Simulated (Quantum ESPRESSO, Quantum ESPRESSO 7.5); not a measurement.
**MoGe2N4, 1 layer against a metal electrode, stepped through the charge of the slab**

What law, if any, do the results for MoGe2N4, 1 layer against a metal electrode follow against the charge of the slab?

Method: plane-wave DFT, PBE, GBRV ultrasoft pseudopotentials (geometry by pw.x at PBE-D3(BJ), GBRV ultrasoft), in Quantum ESPRESSO 7.5.

## 1. The starting structure

The cell holds 7 atoms: 4 N, 2 Ge and 1 Mo. Its edges and angles: a = 3.020 Å, b = 3.020 Å, c = 23.109 Å, α = 90.0°, β = 90.0°, γ = 120.0°. It derives from MoGe2N4. Vacuum lies along c.

Set-up: The slab is relaxed neutral under PBE-D3(BJ), then held. ESM with bc3: vacuum below and a metal electrode about 6 Å above the top atoms. Fermi-Dirac smearing of 0.004 Ry and a dense mesh. Charges are set per cell from the starting area.

Members 2, 3, 4.5, 6, 7 and 8 took the same steps and show in the table alone.

## 2. Relaxing cell and ions of the reference

What the set-up leaves free in this member is relaxed.

Contents of ref.relax.in:

```
&control
  prefix = 'ref.relax'
  outdir = './out'
  pseudo_dir = './pseudo'
  nstep = 80
  forc_conv_thr = 0.0004
  calculation = 'vc-relax'
  etot_conv_thr = 1e-06
/
&system
  ibrav = 0
  nat = 7
  ntyp = 3
  ecutwfc = 50
  ecutrho = 250
  vdw_corr = 'grimme-d3'
  dftd3_version = 4
  occupations = 'smearing'
  smearing = 'fd'
  degauss = 0.004
/
&electrons
  conv_thr = 1e-09
  mixing_beta = 0.4
  electron_maxstep = 120
  mixing_mode = 'plain'
/
&ions
/
&cell
  cell_dofree = '2Dxy'
  press_conv_thr = 0.3
/
ATOMIC_SPECIES
  N   14.0070  n_pbe_v1.2.uspp.F.UPF
  Ge  72.6300  ge_pbe_v1.4.uspp.F.UPF
  Mo  95.9500  mo_pbe_v1.uspp.F.UPF
CELL_PARAMETERS angstrom
  3.02000000000000 0.00000000000000 0.00000000000000
  -1.51000000000000 2.61539671942900 0.00000000000000
  0.00000000000000 0.00000000000000 23.10909667960094
ATOMIC_POSITIONS crystal
  N   0.000000000000 0.000000000000 0.346184020558
  Ge  0.333333333300 0.666666666700 0.371618339050
  N   0.333333333300 0.666666666700 0.451240663779
  Mo  0.000000000000 0.000000000000 0.500000000000
  N   0.333333333300 0.666666666700 0.548759336221
  Ge  0.333333333300 0.666666666700 0.628381660950
  N   0.000000000000 0.000000000000 0.653815979442
K_POINTS automatic
  12 12 1 0 0 0
```

Launch:

```sh
$ OMP_NUM_THREADS=1 mpirun -n 4 pw.x -nk 4 -in ref.relax.in > ref.relax.out
```

What it wrote:

```text
Program PWSCF v.7.5 starts
[citation notice left out]

     Parallel version (MPI & OpenMP), running on       4 processor cores
     Number of MPI processes:                 4
     Threads/MPI process:                     1

     MPI processes distributed on     1 nodes
[...]
Current dimensions of program PWSCF are:
     Max number of different atomic species (ntypx) = 10
     Max number of k-points (npk) =  40000
     Max angular momentum in pseudopotentials (lmaxx) =  4
     Message from routine setup:
     using ibrav=0 with symmetry is DISCOURAGED, use correct ibrav instead

     K-points division:     npool     =       4
     Subspace diagonalization in iterative solution of the eigenvalue problem:
     a serial algorithm will be used

     G-vector sticks info
     --------------------
     sticks:   dense  smooth     PW     G-vecs:    dense   smooth      PW
     Sum         559     439    139                82221    58631    9847

     Using Slab Decomposition

     bravais-lattice index     =            0
     lattice parameter (alat)  =       5.7070  a.u.
     unit-cell volume          =    1231.7543 (a.u.)^3
     number of atoms/cell      =            7
     number of atomic types    =            3
     number of electrons       =        62.00
     number of Kohn-Sham states=           37
     kinetic-energy cutoff     =      50.0000  Ry
     charge density cutoff     =     250.0000  Ry
     scf convergence threshold =      1.0E-09
     mixing beta               =       0.4000
     number of iterations used =            8  plain     mixing
     energy convergence thresh.=      1.0E-06
     force convergence thresh. =      4.0E-04
     press convergence thresh. =      3.0E-01
     Exchange-correlation= SLA  PW   PBE  PBE
                           (   1   4   3   4   0   0   0)
     nstep                     =           80

     celldm(1)=   5.706973  celldm(2)=   0.000000  celldm(3)=   0.000000
     celldm(4)=   0.000000  celldm(5)=   0.000000  celldm(6)=   0.000000

     crystal axes: (cart. coord. in units of alat)
               a(1) = (   1.000000   0.000000   0.000000 )
               a(2) = (  -0.500000   0.866025   0.000000 )
               a(3) = (   0.000000   0.000000   7.652019 )

     reciprocal axes: (cart. coord. in units 2 pi/alat)
               b(1) = (  1.000000  0.577350 -0.000000 )
               b(2) = (  0.000000  1.154701  0.000000 )
               b(3) = (  0.000000 -0.000000  0.130684 )

     PseudoPot. # 1 for N  read from file:
     ./pseudo/n_pbe_v1.2.uspp.F.UPF
     Pseudo is Ultrasoft + core correction, Zval =  5.0
     Generated by new atomic code, or converted to UPF format
     Using radial grid of  729 points,  4 beta functions with:
                l(1) =   0
                l(2) =   0
                l(3) =   1
                l(4) =   1
     Q(r) pseudized with  8 coefficients,  rinner =    0.900   0.900   0.900

     PseudoPot. # 2 for Ge read from file:
     ./pseudo/ge_pbe_v1.4.uspp.F.UPF
     Pseudo is Ultrasoft + core correction, Zval = 14.0
     Generated by new atomic code, or converted to UPF format
     Using radial grid of  873 points,  6 beta functions with:
                l(1) =   0
                l(2) =   0
                l(3) =   1
                l(4) =   1
                l(5) =   2
                l(6) =   2
     Q(r) pseudized with  8 coefficients,  rinner =    1.400   1.400   1.400
                                                       1.400   1.400

     PseudoPot. # 3 for Mo read from file:
     ./pseudo/mo_pbe_v1.uspp.F.UPF
     Pseudo is Ultrasoft + core correction, Zval = 14.0
     Generated by new atomic code, or converted to UPF format
     Using radial grid of  889 points,  6 beta functions with:
                l(1) =   0
                l(2) =   0
                l(3) =   1
                l(4) =   1
                l(5) =   2
                l(6) =   2
     Q(r) pseudized with  6 coefficients,  rinner =    1.000   1.000   1.000
                                                       1.000   1.000

     atomic species   valence    mass     pseudopotential
     N                 5.00    14.00700     N ( 1.00)
     Ge               14.00    72.63000     Ge( 1.00)
     Mo               14.00    95.95000     Mo( 1.00)

     12 Sym. Ops. (no inversion) found

   Cartesian axes

     site n.     atom                  positions (alat units)
         1        N      tau(   1) = (   0.0000000   0.0000000   2.6490066  )
         2        Ge     tau(   2) = (  -0.0000000   0.5773503   2.8436305  )
         3        N      tau(   3) = (  -0.0000000   0.5773503   3.4529020  )
         4        Mo     tau(   4) = (   0.0000000   0.0000000   3.8260094  )
         5        N      tau(   5) = (  -0.0000000   0.5773503   4.1991167  )
         6        Ge     tau(   6) = (  -0.0000000   0.5773503   4.8083883  )
         7        N      tau(   7) = (   0.0000000   0.0000000   5.0030121  )

     --------------------------------------------
     DFT-D3 Dispersion Correction (3-body terms):
     --------------------------------------------
       Reference C6 values for interpolation:

         atom   Coordination number   C6
         N          0.000            50.54
         N          0.994            44.25
         N          2.014            39.35
         N          2.990            31.16
         Ge         0.000           727.09
         Ge         0.943           633.70
         Ge         1.945           573.31
         Ge         2.919           459.90
         Ge         3.897           360.58
         Mo         0.000          1691.79
         Mo         1.942          1004.01
         Mo        11.056           674.22

       Values used:

         atom   Coordination number  R0_AB[au]  C6      C8
         N          3.044            2.478     31.27    689.91
         Ge         6.714            3.649    360.58  33210.59
         N          4.114            2.478     31.16    687.49
         Mo        12.045            3.547    674.22  77634.20
         N          4.114            2.478     31.16    687.49
         Ge         6.714            3.649    360.58  33210.59
         N          3.044            2.478     31.27    689.91

         Molecular C6 ( Ry / a.u.^6 ) =      7352.42

     number of k points=    19  Fermi-Dirac smearing, width (Ry)=  0.0040
                       cart. coord. in units 2pi/alat
        k(    1) = (   0.0000000   0.0000000   0.0000000), wk =   0.0138889
        k(    2) = (   0.0000000   0.0962250   0.0000000), wk =   0.0833333
[...]
the Fermi energy is     2.9577 ev

!    total energy              =    -647.42439712 Ry
     estimated scf accuracy    <          3.3E-10 Ry
     smearing contrib. (-TS)   =      -0.00000047 Ry
     internal energy E=F+TS    =    -647.42439665 Ry

     The total energy is F=E-TS. E is the sum of the following terms:
     one-electron contribution =   -4992.28252783 Ry
     hartree contribution      =    2522.84406114 Ry
     xc contribution           =    -157.96505867 Ry
     ewald contribution        =    1980.10002088 Ry
     DFT-D3 Dispersion         =      -0.12089217 Ry

     convergence has been achieved in   9 iterations

     negative rho (up, down):  2.055E-03 0.000E+00

     Forces acting on atoms (cartesian axes, Ry/au):

     atom    1 type  1   force =     0.00000000    0.00000000   -0.02684856
     atom    2 type  2   force =     0.00000000    0.00000000   -0.01376629
     atom    3 type  1   force =     0.00000000    0.00000000    0.01137332
     atom    4 type  3   force =     0.00000000    0.00000000    0.00000000
     atom    5 type  1   force =    -0.00000000   -0.00000000   -0.01137332
     atom    6 type  2   force =    -0.00000000   -0.00000000    0.01376629
     atom    7 type  1   force =     0.00000000    0.00000000    0.02684856

     Total force =     0.045601     Total SCF correction =     0.000041

     Computing stress (Cartesian axis) and pressure

     negative rho (up, down):  2.055E-03 0.000E+00
          total   stress  (Ry/bohr**3)                   (kbar)     P=       15.88
  -0.00002554   0.00000000  -0.00000000           -3.76        0.00       -0.00
   0.00000000  -0.00002554  -0.00000000            0.00       -3.76       -0.00
   0.00000000   0.00000000   0.00037486            0.00        0.00       55.14

     Energy error            =      5.7E-03 Ry
     Gradient error          =      2.7E-02 Ry/Bohr
     Cell gradient error     =      3.8E+00 kbar

     number of scf cycles    =   3
     number of bfgs steps    =   2

     enthalpy           old  =    -647.4186931139 Ry
     enthalpy           new  =    -647.4243971235 Ry

     CASE: enthalpy          _new < enthalpy          _old

     new trust radius        =       0.0742412229 bohr
     new conv_thr            =       0.0000000007 Ry

     new unit-cell volume =   1225.62839 a.u.^3 (   181.61939 Ang^3 )
     density =      2.71764 g/cm^3

CELL_PARAMETERS (angstrom)
   3.012480924  -0.000000000   0.000000000
  -1.506240462   2.608885008   0.000000000
   0.000000000   0.000000000  23.109096680

ATOMIC_POSITIONS (crystal)
N                0.0000000000        0.0000000000        0.3430472898
Ge               0.3333333333        0.6666666667        0.3677681923
N                0.3333333333        0.6666666667        0.4477873003
Mo              -0.0000000000       -0.0000000000        0.5000000000
N                0.3333333333        0.6666666667        0.5522126997
Ge               0.3333333333        0.6666666667        0.6322318077
N                0.0000000000        0.0000000000        0.6569527102

[...]
NEW-OLD atomic charge density approx. for the potential
     New effective cutoffs (rho, wfc):  250.82   50.25

     negative rho (up, down):  2.013E-03 0.000E+00

     total cpu time spent up to now is       74.0 secs

     per-process dynamical memory:   107.5 Mb

[...]
!    total energy              =    -647.42811969 Ry
[...]
Total force =     0.043603     Total SCF correction =     0.000034
[...]
number of bfgs steps    =   3
[...]
new trust radius        =       0.1049777432 bohr
[...]
!    total energy              =    -647.43117264 Ry
[...]
Total force =     0.032502     Total SCF correction =     0.000073
[...]
number of bfgs steps    =   4
[...]
new trust radius        =       0.0708247119 bohr
[...]
!    total energy              =    -647.43241833 Ry
[...]
Total force =     0.013421     Total SCF correction =     0.000006
[...]
number of bfgs steps    =   5
[...]
new trust radius        =       0.0136143884 bohr
[...]
!    total energy              =    -647.43262262 Ry
[...]
Total force =     0.002869     Total SCF correction =     0.000021
[...]
number of bfgs steps    =   6
[...]
new trust radius        =       0.0059682368 bohr
[...]
Self-consistent Calculation

     iteration #  1     ecut=    50.00 Ry     beta= 0.40
     Davidson diagonalization with overlap
     ethr =  1.00E-06,  avg # of iterations =  3.0

     Threshold (ethr) on eigenvalues was too large:
     Diagonalizing with lowered threshold

     Davidson diagonalization with overlap
     ethr =  2.03E-08,  avg # of iterations =  3.3

     negative rho (up, down):  1.860E-03 0.000E+00

     total cpu time spent up to now is      176.8 secs

     total energy              =    -647.43264092 Ry
     estimated scf accuracy    <       0.00000912 Ry

[...]
iteration #  9     ecut=    50.00 Ry     beta= 0.40
[...]
negative rho (up, down):  1.858E-03 0.000E+00

[...]
End of self-consistent calculation

          k = 0.0000 0.0000 0.0000 (  7335 PWs)   bands (ev):

   -59.1997 -33.2299 -33.0049 -33.0049 -23.0148 -23.0135 -22.9880 -22.9880
   -22.9880 -22.9880 -22.8093 -22.8093 -22.8093 -22.8093 -16.1966 -16.1124
   -13.5204 -12.0663  -6.2710  -3.8428  -1.9099  -1.9099  -1.3601  -0.7152
    -0.7152  -0.4770  -0.4770  -0.1544  -0.1544   0.4971   2.2806   4.6009
     4.7044   5.1791   5.1791   5.2417   5.2417

          k = 0.0000 0.0969 0.0000 (  7385 PWs)   bands (ev):

   -59.1943 -33.2206 -33.0528 -33.0153 -23.0224 -23.0217 -22.9802 -22.9802
   -22.9788 -22.9783 -22.8134 -22.8134 -22.8098 -22.8098 -16.0793 -15.9981
   -13.4297 -12.0561  -6.1748  -3.8637  -2.1140  -1.8000  -1.2778  -1.2706
    -1.1117  -0.8811  -0.6137  -0.3977  -0.2775   0.6398   2.3331   4.4907
     4.6975   5.1990   5.3660   5.4324   5.6829

          k = 0.0000 0.1939 0.0000 (  7413 PWs)   bands (ev):

   -59.1795 -33.1950 -33.1819 -33.0434 -23.0406 -23.0403 -22.9590 -22.9590
   -22.9570 -22.9563 -22.8241 -22.8241 -22.8107 -22.8107 -15.7335 -15.6606
   -13.1834 -12.0329  -5.9512  -3.9893  -2.7894  -2.5363  -2.2007  -1.5548
    -1.2881  -1.0383  -0.8938  -0.6228  -0.5920   0.6005   2.0214   4.4576
     4.7453   5.0915   5.8289   6.1921   6.3341

          k = 0.0000 0.2908 0.0000 (  7409 PWs)   bands (ev):

   -59.1592 -33.3545 -33.1599 -33.0816 -23.0643 -23.0642 -22.9312 -22.9312
   -22.9301 -22.9296 -22.8376 -22.8375 -22.8105 -22.8105 -15.1811 -15.1203
   -12.8549 -12.0175  -5.8799  -4.7484  -3.9918  -3.3562  -2.6710  -1.7690
    -1.6608  -0.9767  -0.8319  -0.7606  -0.7518   0.3467   1.4964   4.5398
     4.9346   4.9773   6.3736   6.5797   6.6729

          k = 0.0000 0.3877 0.0000 (  7363 PWs)   bands (ev):

   -59.1388 -33.5231 -33.1245 -33.1195 -23.0878 -23.0877 -22.9069 -22.9069
   -22.9061 -22.9061 -22.8483 -22.8482 -22.8074 -22.8074 -14.4770 -14.4304
   -12.5544 -12.0420  -6.5565  -6.1075  -4.5120  -3.4548  -2.9253  -2.1919
    -2.0248  -1.3199  -1.0358  -0.5154  -0.3005   0.0853   1.2459   4.5994
     4.9215   5.1226   6.1344   6.5900   6.8386

          k = 0.0000 0.4847 0.0000 (  7323 PWs)   bands (ev):

   -59.1238 -33.6440 -33.1470 -33.0984 -23.1050 -23.1050 -22.8957 -22.8953
   -22.8907 -22.8907 -22.8512 -22.8509 -22.8019 -22.8019 -13.7592 -13.7246
   -12.4060 -12.1425  -7.5276  -7.2260  -4.4239  -3.4281  -3.2402  -2.4747
    -2.2957  -1.5499  -1.1902  -0.2601  -0.0760   0.0736   1.2745   4.6840
     4.9372   5.1429   5.6184   6.4807   7.1355

[...]
-1.6584  -1.0810  -1.
[key lines of the parts left out:]
total energy              =    -647.43264236 Ry
the Fermi energy is     2.9849 ev
```

Wall time 4.5 min (4 MPI ranks of Arm Neoverse V2, shared host); peak memory 0.81 GiB; 18 min of CPU time.

The steps of the relaxation:

```
step  energy less that of the first step (eV)  largest force (eV/Å)  volume (Å³)
   1                                   0.0000                1.4497       182.53
   2                                  -0.0779                0.8861       182.62
   3                                  -0.1555                0.6903       182.15
   4                                  -0.2062                0.6679       181.62
   5                                  -0.2477                0.4099       180.91
   6                                  -0.2647                0.1527       180.28
   7                                  -0.2675                0.0497       179.99
   8                                  -0.2677                0.0124       179.88
   9                                  -0.2677                0.0069       179.83
  10                                  -0.2678                0.0012       179.80
  11                                  -0.2662                0.0012       179.80
```

| cell as run | before | after | change |
| --- | --- | --- | --- |
| a (Å) | 3.020 | 2.997 | -0.7 % |
| b (Å) | 3.020 | 2.997 | -0.7 % |

The atoms that moved most (Å, along periodic axes as changes of fractional coordinates times the final cell, across vacuum about the mean position):

```csv
atom,dx,dy,dz,length
N7,0.000,0.000,0.170,0.170
N1,0.000,0.000,-0.170,0.170
Ge6,0.000,0.000,0.123,0.123
Ge2,0.000,0.000,-0.123,0.123
N5,0.000,0.000,0.087,0.087
N3,0.000,0.000,-0.087,0.087
```

 The last row is no step: it is a fresh SCF in the final cell with a new plane-wave basis, +2 meV from the row before.

Numbers from this step:

```
free energy  : -8808.7684 eV
Fermi energy : 2.981 eV
```

(Part 1 of 3 ends here.)

[Logs are printed without paths, hosts, clocks, repeated set-up lines and the standing remarks that a program may print on its own settings, such as how far it seeks lower states.]

[Hosts, paths, dates, database ids (printed as entryN), source tags and the programs' standing remarks are cut or masked in the printed files.]

[Maps of the electrostatic potential energy from the unnamed code leave out the sawtooth potential of an applied field or a dipole correction, so their vacuum need not be flat; planar profiles and work functions include it.]
